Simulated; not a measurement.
# From PBE to G0W0: Te2Pt (1T monolayer), part 2 of 2

Aim: the quasiparticle gap of Te2Pt (1T monolayer), starting from PBE.

PBE, then G0W0 on it, plane waves, PAW. Known limits of the many-body steps: finite bands, screening cutoff and k mesh; no spin-orbit coupling in G0W0; no spin polarisation; screening cutoff under 40 eV in some runs.

So far. Step 3 (Bands along the symmetry lines): Over mesh and path the gap is 0.799 eV, from k = Γ to k = (0.200, 0.000, 0.000). The least direct gap found is 1.021 eV, at k = (0.200, 0.000, 0.000). On the 6×6×1 mesh alone the same run gives 0.997 eV, so that mesh misses an edge of PBE: 0.997 − 0.799 = +0.198 eV. The program's warnings for this run: xc potential rough in thin density.

In doubt: masses and optical values from hybrid runs of this build are listed as unsure (in some of the runs), which bears on the screening that GW takes from such a start.

## (4) The quasiparticle correction

G0W0 replaces the xc potential by a self-energy built once from the orbitals of the start. Levels are corrected in the window of bands that the input names, at points of the mesh.

This step: G0W0 on PBE, plane waves, PAW; PAW set soft_1.

Contents of input.yaml:

```yaml
crystal:
  lattice:
    - [4.0267128038, 0.0, 0.0]
    - [-2.0133564019, 3.4872355818, 0.0]
    - [0.0, 0.0, 28.7]
  atoms:
    - { symbol: Pt, position: [0.0, 0.0, 0.5] }
    - { symbol: Te, position: [0.3333333333, 0.6666666667, 0.5483232634] }
    - { symbol: Te, position: [0.6666666667, 0.3333333333, 0.4516767366] }
  periodic: [true, true, false]
kpoints:
  mp_grid: { grid: [6, 6, 1] }
hamiltonian:
  xc: pbe
  pseudopotentials: { kind: paw, paw: { folder: soft_1 } }
scf:
  occupations: { method: fixed }
  convergence: { dr2_threshold: 1.0e-10 }
gw:
  n_empty_bands: 781
  ecut_chi: 90.0
  qp_bands: [v2, c2]
  qp_kpoints: band_edges
  screening: { model: contour_deformation }
```

Run with:

```
$ dft run input.yaml --threads 4 --pin off --max-ram 17510MiB --backend cpu --events-out ev --progress --plain --runs-dir out
```

Numbers of over 12 decimals in the logs are rounded to 6 here.

What it wrote:

```text
[...]
Crystal: 3 atoms, lattice volume = 403.008 Å³
Basis set: ecut = 420 eV, 7907 PW (Γ)
Bands: 30, of which v1, the nominal top of the filled ones, is band 25 counted from 1 (24 counted from 0)
Symmetry: 12 space group operations
[...]
k-points: 7 of 36
[...]
SCF iter   1: F=—  HF=-26486.347989 eV  |F-HF|=—  |Δ(HF+E_count)|=         —  Δρ=2.51e-2  dr2=2.38e0  ethr=3.10e-3  ⟨swp⟩=7.1  Hψ=974  notcnv=0  defer=19
[...]
SCF iter  10: F=-26485.894635 eV  HF=-26485.894635 eV  |F-HF|=1.46e-11  |Δ(HF+E_count)|=   1.07e-9  Δρ=1.10e-7  dr2=5.08e-11  ethr=1.00e-12  ⟨swp⟩=22.1  Hψ=1472  notcnv=0
SCF 1 converged in 10 iterations: F = -26485.894635 eV  dr2 = 5.08e-11
[...]
G₀W₀ screening: q 1/7
[... further progress lines ...]
SCF converged after 10 iterations
Free energy (F): -26485.894635 eV
[...]
Internal energy: -26485.894635 eV  (E = F + TS)
E sigma→0 (E₀):  -26485.894635 eV
Fermi energy:    -4.795420 eV
[...]
--- Band table (eV; the first three rows and the last of 7) ---
  k-point 0: bands = [... 21 lower, -6.6657, -5.4082, -4.7954, -4.7954, -2.4643, -2.4643, -0.9808 (-0.9814°), -0.7018, ... 1 higher]
  k-point 1: bands = [... 21 lower, -7.1723, -5.5221, -5.0922, -5.0345, -3.7989, -2.7471, -0.3400, -0.1993, ... 1 higher]
  k-point 2: bands = [... 21 lower, -7.5764, -6.7052, -6.0545, -5.7008, -3.5848, -2.7857, -1.3650, 0.4397, ... 1 higher]
  k-point 6: bands = [... 21 lower, -7.8344, -7.2197, -6.4302, -6.4302, -3.6985, -3.6985, -0.3664, 1.8030, ... 1 higher]
  ° read free of the cell's end (the report's vacuum.weakly_bound_levels)
--- G₀W₀: contour deformation, 7 samples at zero and on the imaginary axis and 1 off it, 36 q-points, 781 empty bands' worth ---
  eigenvalues of the whole cell's RPA ε∞ on this k-mesh (on a slab, of 1 + 4πα/V) = 1.1836, 6.4598, 6.4598; static W/v taken at q = 0 is 0.367115
  gw.qp_kpoints: band_edges: 6 of 7 stored k-points solved, in 1 pass; an edge of the gap read off the rows below is read off those points alone
    valence top: of the k-points left out ik 3 came nearest to being solved in a further pass, in band 25 (counted from 1, as in the quasiparticle table): it holds the edge there only if its correction is more favourable than any solved in that band by at least 1.537 eV; those differ by 0.102 eV
    conduction bottom: of the k-points left out ik 3 came nearest to being solved in a further pass, in band 26 (counted from 1, as in the quasiparticle table): it holds the edge there only if its correction is more favourable than any solved in that band by at least 0.667 eV; those differ by 0.050 eV
    ik  band        ε_KS         Σx   Σc(E_QP)       V_xc       Z   E_QP_lin       E_QP  E_QP is
     0    24     -4.7954   -15.9990     0.6054   -15.0287  0.6960    -5.1683    -5.1604  root
     0    25     -4.7954   -15.9990     0.6054   -15.0287  0.6960    -5.1683    -5.1604  root
     0    26     -2.4643   -15.9758    -3.0147   -19.2772  0.6509    -2.1709    -2.1776  root
     0    27     -2.4643   -15.9758    -3.0147   -19.2772  0.6509    -2.1709    -2.1776  root
     1    24     -5.0922   -17.6100     1.0994   -16.1456  0.6935    -5.4658    -5.4573  root
     1    25     -5.0345   -14.4157     0.7923   -13.2033  0.6846    -5.4668    -5.4546  root
     1    26     -3.7989   -15.0151    -2.4829   -17.7536  0.6975    -3.5396    -3.5434  root
     1    27     -2.7471   -14.9334    -3.0997   -18.3097  0.6692    -2.4630    -2.4705  root
     2    24     -6.0545   -18.7763     1.8086   -16.5923  0.6769    -6.4395    -6.4299  root
     2    25     -5.7008   -17.1238     1.4306   -15.3139  0.6696    -6.0937    -6.0800  root
     2    26     -3.5848   -14.7587    -2.6110   -17.6097  0.6872    -3.3413    -3.3449  root
     2    27     -2.7857   -14.8049    -3.1795   -18.2557  0.6525    -2.5109    -2.5144  root
     4    24     -6.1123   -20.3592     2.0364   -17.9830  0.6776    -6.4623    -6.4521  root
     4    25     -5.0853   -16.5399     1.1015   -15.0416  0.6866    -5.4926    -5.4821  root
     4    26     -3.7330   -13.7299    -2.7252   -16.6915  0.6928    -3.4933    -3.4966  root
     4    27     -3.4693   -14.5535    -2.8172   -17.6322  0.6860    -3.2033    -3.2079  root
     5    24     -6.6015   -19.9547     2.4818   -17.1066  0.6492    -6.9732    -6.9677  root
     5    25     -5.9195   -19.2826     1.9827   -16.9305  0.6613    -6.2950    -6.2888  root
     5    26     -3.7153   -14.1319    -2.6965   -17.0665  0.6899    -3.4737    -3.4772  root
     5    27     -3.1659   -14.7324    -3.1457   -18.1548  0.6678    -2.8820    -2.8891  root
     6    24     -6.4302   -23.4842     3.0789   -20.0868  0.6494    -6.7546    -6.7486  root
     6    25     -6.4302   -23.4842     3.0789   -20.0868  0.6494    -6.7546    -6.7486  root
     6    26     -3.6985   -14.0301    -2.8563   -17.1344  0.6864    -3.4466    -3.4505  root
     6    27     -3.6985   -14.0301    -2.8563   -17.1344  0.6864    -3.4466    -3.4505  root
```

The job ended after 11 min (4 threads of Arm Neoverse V1, shared host; peak memory 5.9 GiB).

Numbers from this step:

```yaml
bands_summed: 806
plane_waves_in_the_screening_matrix: 783
q_points_in_the_mesh: 36
g0w0_gap_over_the_corrected_points: 1.617 eV
k_of_the_valence_top: 0, 0, 0
k_of_the_conduction_bottom: 0, 0.1667, 0
starting_gap_on_the_mesh: 0.9965 eV
z_at_the_valence_top: 0.6960
z_at_the_conduction_bottom: 0.6975
least_direct_g0w0_gap_over_the_corrected_points: 1.911 eV
```

Over 6 of 7 irreducible mesh points the G0W0 gap is 1.617 eV, from k = Γ to k = (0.000, 0.167, 0.000). The PBE gap of this run on the mesh is 0.996 eV. The two states that bound the G0W0 gap lie that far apart at the start, so the correction of the gap is 1.617 − 0.996 = +0.621 eV.

Labels follow the order of the start: v1 is the top filled band, c1 the lowest empty one; levels that stay degenerate share a row, the window can cut a multiplet, doubted levels are not marked in this list, bands outside the window were not corrected, and the list may be a part of the corrected levels. Levels before and after the correction, in eV, zero at the valence-band top of each column:

```
           conduction bottom  valence top
Kohn-Sham               1.00         0.00
     G0W0               1.62         0.00
```

```
                    level  occupation  energy (eV)
Kohn-Sham         Γ v2-v1           2        0.000
Kohn-Sham         Γ c1-c2           0        2.331
Kohn-Sham  (0 0.167 0) v2           2       -0.297
Kohn-Sham  (0 0.167 0) v1           2       -0.239
Kohn-Sham  (0 0.167 0) c1           0        0.996
Kohn-Sham  (0 0.167 0) c2           0        2.048
     G0W0         Γ v2-v1           2        0.000
     G0W0         Γ c1-c2           0        2.983
     G0W0  (0 0.167 0) v2           2       -0.297
     G0W0  (0 0.167 0) v1           2       -0.294
     G0W0  (0 0.167 0) c1           0        1.617
     G0W0  (0 0.167 0) c2           0        2.690
```

The parts of the quasiparticle energy for the two states that bound the G0W0 gap, in eV on the run's own scale (QP = start + Σx + Σc − Vxc, with Σc at the quasiparticle energy):

```
             edge                      k  band   start       Σx      Σc      Vxc      Z      QP
      valence top                      Γ    24  −4.795  −15.999   0.605  −15.029  0.696  −5.160
conduction bottom  (0.000, 0.167, 0.000)    26  −3.799  −15.015  −2.483  −17.754  0.698  −3.543
```

## (5) Spin-orbit coupling in PBE

This run has two-component orbitals with spin-orbit coupling.

This step: DFT, PBE with spin-orbit coupling, plane waves, PAW; PAW set soft_1.

Contents of input.yaml:

```yaml
crystal:
  lattice:
    - [4.0267128038, 0.0, 0.0]
    - [-2.0133564019, 3.4872355818, 0.0]
    - [0.0, 0.0, 28.7]
  atoms:
    - { symbol: Pt, position: [0.0, 0.0, 0.5] }
    - { symbol: Te, position: [0.3333333333, 0.6666666667, 0.5483232634] }
    - { symbol: Te, position: [0.6666666667, 0.3333333333, 0.4516767366] }
  periodic: [true, true, false]
kpoints:
  mp_grid: { grid: [6, 6, 1] }
  band_path:
    path:
      - [0, 0, 0]
      - [0.5, 0, 0]
      - [0.3333333333333, 0.3333333333333, 0]
      - [0, 0, 0]
    npoints: 10
hamiltonian:
  xc: pbe
  pseudopotentials: { kind: paw_fr, paw: { folder: soft_1 } }
scf:
  occupations: { method: fermi_dirac, width: 0.02 }
  n_extra_bands: 10
magnetization:
  noncollinear: true
  spin_orbit: true
output:
  eigenvalues: true
  forces: true
  stress: true
```

What it wrote:

```text
[...]
non-collinear run that drives no moment, with spin-orbit: no starting moment large enough to seed its density (crystal.atoms[].spin), no starting occupations that ask for one, no magnetisation constraint and no magnetic field, so the semilocal B_xc is pinned to zero
Crystal: 3 atoms, lattice volume = 403.008 Å³
Basis set: ecut = 420 eV, 7907 PW (Γ), exchange–correlation on 54×54×384 points (8 copies of the dense FFT grid, shifted against one another)
Bands: 60, of which v1, the nominal top of the filled ones, is band 50 counted from 1 (49 counted from 0)
Symmetry: 12 space group operations + 12 with time reversal
[...]
k-points: 7 of 36
Projection manifold: j_resolved (fully-relativistic pseudo-atomic orbitals)
[...]
SCF iter   1: F=—  HF=-26526.473288 eV  |F-HF|=—  |Δ(HF+E_count)|=         —  Δρ=2.68e-2  dr2=2.92e0  dr2_m=0.00e0 (ungated)  ethr=3.10e-3  |M|=0.00e0 ∫|m|=0.00e0 μB  |m|>n=0.0e0 m-floor=0.0e0 τ_xc=0.0e0  β_m=0.30  ⟨swp⟩=17.0  Hψ=1521  notcnv=0
[...]
spin=Noncollinear: Resta preconditioning applied to the charge; magnetization (m_x, m_y, m_z) channels mix plain (no charge-response kernel on spin).
SCF iter   2: F=—  HF=-26526.024714 eV  |F-HF|=—  |Δ(HF+E_count)|=   4.49e-1  Δρ=1.03e-2  dr2=4.58e-1  dr2_m=0.00e0 (ungated)  ethr=3.10e-3  |M|=0.00e0 ∫|m|=0.00e0 μB  |m|>n=0.0e0 m-floor=0.0e0 τ_xc=0.0e0  β_m=0.30  ⟨swp⟩=3.6  Hψ=429  notcnv=0  defer=34
[...]
SCF iter   8: F=-26525.938651 eV  HF=-26525.938651 eV  |F-HF|=1.78e-8  |Δ(HF+E_count)|=   9.56e-7  Δρ=2.70e-6  dr2=3.06e-8  dr2_m=0.00e0 (ungated)  ethr=2.00e-10  |M|=0.00e0 ∫|m|=0.00e0 μB  |m|>n=0.0e0 m-floor=0.0e0 τ_xc=0.0e0  ⟨swp⟩=23.7  Hψ=1474  notcnv=0
SCF 1 converged in 8 iterations: F = -26525.938651 eV  dr2 = 3.06e-8
[...]
SCF converged after 8 iterations
Magnetization: |M| = 0.0000 μB,  M = (+0.0000, +0.0000, +0.0000) μB
Absolute magnetization: 0.0000 μB (∫|m|)
  site 0: m = (+0.0000, +0.0000, +0.0000) μB, |m| = 0.0000 μB  (R = 1.12 Å)
  site 1: m = (+0.0000, +0.0000, +0.0000) μB, |m| = 0.0000 μB  (R = 1.12 Å)
  site 2: m = (+0.0000, +0.0000, +0.0000) μB, |m| = 0.0000 μB  (R = 1.12 Å)
Free energy (F): -26525.938651 eV
[...]
Internal energy: -26525.938651 eV  (E = F + TS)
E sigma→0 (E₀):  -26525.938651 eV
Entropy (-TS):   -0.000000 eV (-0.000 meV/atom)
Fermi energy:    -4.109454 eV
[...]
--- Forces (eV/Å), atoms counted from 1 ---
  atom   1  Pt     0.00000000    -0.00000000     0.00000000
  atom   2  Te    -0.00000000    -0.00000000     0.01580725
  atom   3  Te     0.00000000     0.00000000    -0.01580725
  max |Σ_I F_I| component: 1.30e-28 eV/Å
--- 2D stress c σ (N/m, compression-positive) ---
        0.104720      -0.000000       0.000000
        0.000000       0.104720       0.000000
        0.000000       0.000000       0.000000
  P = ½ c Tr σ = 0.1047 N/m
--- Band table (eV; the first three rows and the last of 7) ---
  k-point 0: bands = [... 46 lower, -4.8786, -4.8786, -4.3998, -4.3998, -2.5857, -2.5857, -2.3410, -2.3410, ... 6 higher]
  k-point 1: bands = [... 46 lower, -5.1239, -5.1239, -4.7879, -4.7879, -3.7774, -3.7774, -2.7449, -2.7449, ... 6 higher]
  k-point 2: bands = [... 46 lower, -6.2299, -6.2299, -5.5075, -5.5075, -3.5840, -3.5840, -2.7717, -2.7717, ... 6 higher]
  k-point 6: bands = [... 46 lower, -6.3918, -6.3918, -6.3214, -6.3214, -3.7348, -3.7348, -3.6443, -3.6443, ... 6 higher]
  ° read free of the cell's end (the report's vacuum.weakly_bound_levels)
```

Run time: 52 s. Hardware: 4 threads; peak memory 1.7 GiB.

Numbers from this step:

- filled bands: 50
- gap: 0.4171 eV
- valence top at: Γ
- conduction bottom at: k = (0.233, 0.233, 0.000)
- least direct gap: 0.8545 eV
- cell height: 28.7 Å
- thickness between outer atoms: 2.774 Å
- ionisation potential (top face): 4.400 eV
- electron affinity (top face): 3.983 eV

Over mesh and path the gap is 0.417 eV, from k = Γ to k = (0.233, 0.233, 0.000). The least direct gap found is 0.854 eV, at k = (0.200, 0.000, 0.000). PBE+SOC against PBE: 0.417 − 0.799 = −0.382 eV. Mesh, set of files and cutoff are the same, but the conduction bottom lies at another k point, so this need not be the shift of one pair of states.

## (6) The runs together

Each gap is the least one over the points named; times are wall times on shared hosts, not benchmarks. A G0W0 time includes the run's own self-consistent start. Rows marked * are further runs, not shown as steps, whose inputs differ from the G0W0 step on the same start in the columns given; solver thresholds can differ too.

```
    level   mesh       files, cutoff  bands summed, screening                          points  gap (eV)  valence top      conduction bottom  least direct gap (eV)     time
      PBE  6×6×1  soft_1 PAW, 420 eV                        -                   mesh and path     0.799            Γ  (0.200, 0.000, 0.000)                  1.021    4.2 s
  PBE+SOC  6×6×1  soft_1 PAW, 420 eV                        -                   mesh and path     0.417            Γ  (0.233, 0.233, 0.000)                  0.854     52 s
G0W0@PBE*  6×6×1  soft_1 PAW, 420 eV               153, 27 eV  6 of 7 irreducible mesh points     1.420            Γ  (0.000, 0.167, 0.000)                  1.760     37 s
G0W0@PBE*  6×6×1  soft_1 PAW, 420 eV               388, 54 eV  6 of 7 irreducible mesh points     1.549            Γ  (0.000, 0.167, 0.000)                  1.859  2.5 min
 G0W0@PBE  6×6×1  soft_1 PAW, 420 eV               806, 90 eV  6 of 7 irreducible mesh points     1.617            Γ  (0.000, 0.167, 0.000)                  1.911   11 min
G0W0@PBE*  3×3×1  soft_1 PAW, 420 eV               388, 54 eV   all 3 irreducible mesh points     1.846            Γ  (0.333, 0.333, 0.000)                  2.989     35 s
```

## (7) Summary of results

```json
{
  "PBE gap over mesh and path": "0.799 eV, from k = Γ to k = (0.200, 0.000, 0.000)",
  "G0W0@PBE gap over 6 of 7 irreducible mesh points": "1.617 eV, from k = Γ to k = (0.000, 0.167, 0.000)",
  "PBE+SOC gap over mesh and path": "0.417 eV",
  "GW settings": "6×6×1 mesh, 781 empty bands, screening to 90 eV, PAW set soft_1 files",
  "known limits": "finite bands, screening cutoff and k mesh; no spin-orbit coupling in G0W0; no spin polarisation; screening cutoff under 40 eV in some runs"
}
```

What this shows: Over 6 of 7 irreducible mesh points the G0W0 gap is 1.617 eV, from k = Γ to k = (0.000, 0.167, 0.000). The PBE gap of this run on the mesh is 0.996 eV. The two states that bound the G0W0 gap lie that far apart at the start, so the correction of the gap is 1.617 − 0.996 = +0.621 eV. The valence state moves by −5.160 − (−4.795) = −0.365 eV and the conduction state by −3.543 − (−3.799) = +0.256 eV, on the run's own scale; with 153 bands the edge states move by +0.269 and +0.692 eV, so the split between the edges depends on the bands and cutoff. Over mesh and path, PBE puts the conduction bottom at k = (0.200, 0.000, 0.000), where no G0W0 correction was computed. The G0W0 gap over the whole zone is therefore not known from this run; at its settings it can only be equal to or under the 1.617 eV found, and no correction is carried over from another point. For the start itself the gap is 0.799 eV over mesh and path and 0.996 eV on the mesh of the G0W0 run. From 153 bands and 27 eV to 806 bands and 90 eV the gap moves by 1.617 − 1.420 = +0.197 eV (rung by rung 1.420, 1.549, 1.617 eV); bands and screening cutoff rise together, so their parts are not told apart. A line in one over the bands through the two highest rungs gives 1.617 + (1.617 − 1.549) × 388 / (806 − 388) = 1.680 eV, and through the pair below 1.549 + (1.549 − 1.420) × 153 / (388 − 153) = 1.633 eV. The two differ by 0.047 eV, not under the 0.030 eV asked, so the law does not hold well over these rungs and the limit is not known. With the 3×3×1 mesh in place of the 6×6×1 mesh and all else as in the G0W0@PBE row with 388 bands, the gap differs by 1.846 − 1.549 = +0.297 eV, and that of the start by 1.070 − 0.997 = +0.073 eV; an edge lies at another k point, so this need not be the shift of one pair of states. G0W0 on other starts in this series, not shown as steps and not all at these settings: 1.863 eV on HSE06 (6×6×1, soft_1 PAW, 388 bands, 54 eV). PBE+SOC against PBE: 0.417 − 0.799 = −0.382 eV. Mesh, set of files and cutoff are the same, but the conduction bottom lies at another k point, so this need not be the shift of one pair of states. What spin-orbit coupling does to the G0W0 levels was not computed, so no sum with the G0W0 gap is formed. The G0W0 runs are scalar-relativistic. The runs have no spin polarisation, and the cell holds Pt; whether a magnetic state lies lower is not shown here. Where d states form a band edge, one-shot GW is known to depend on its start; the orbital character of the edges was not analysed here. G0W0 is shown with one set of atomic data (soft_1 PAW), so the error from the files is not known here. A screening cutoff under 40 eV is crude: G0W0@PBE with 153 bands at 27 eV. Failed or unusable runs on PBE in this series, left out of the table: G0W0@PBE (6×6×1 mesh, soft_1 PAW files, 420 eV, 1435 empty bands) reached its time limit after 25 min.

[Paths, hosts, dates, memory and timing lines, banners, echoed tables and standing remarks are left out of the program output.]

[Logs are printed without paths, hosts, clocks, repeated set-up lines and the standing remarks that a program may print on its own settings, such as how far it seeks lower states.]

[Runs of the session that timed out or met a known fault of the program may be left out.]

[Cells called generated may have been cut or substituted from an entry of the Crystallography Open Database or the Materials Project.]

[Hosts, paths, dates, database ids (printed as entryN), source tags and the programs' standing remarks are cut or masked in the printed files.]
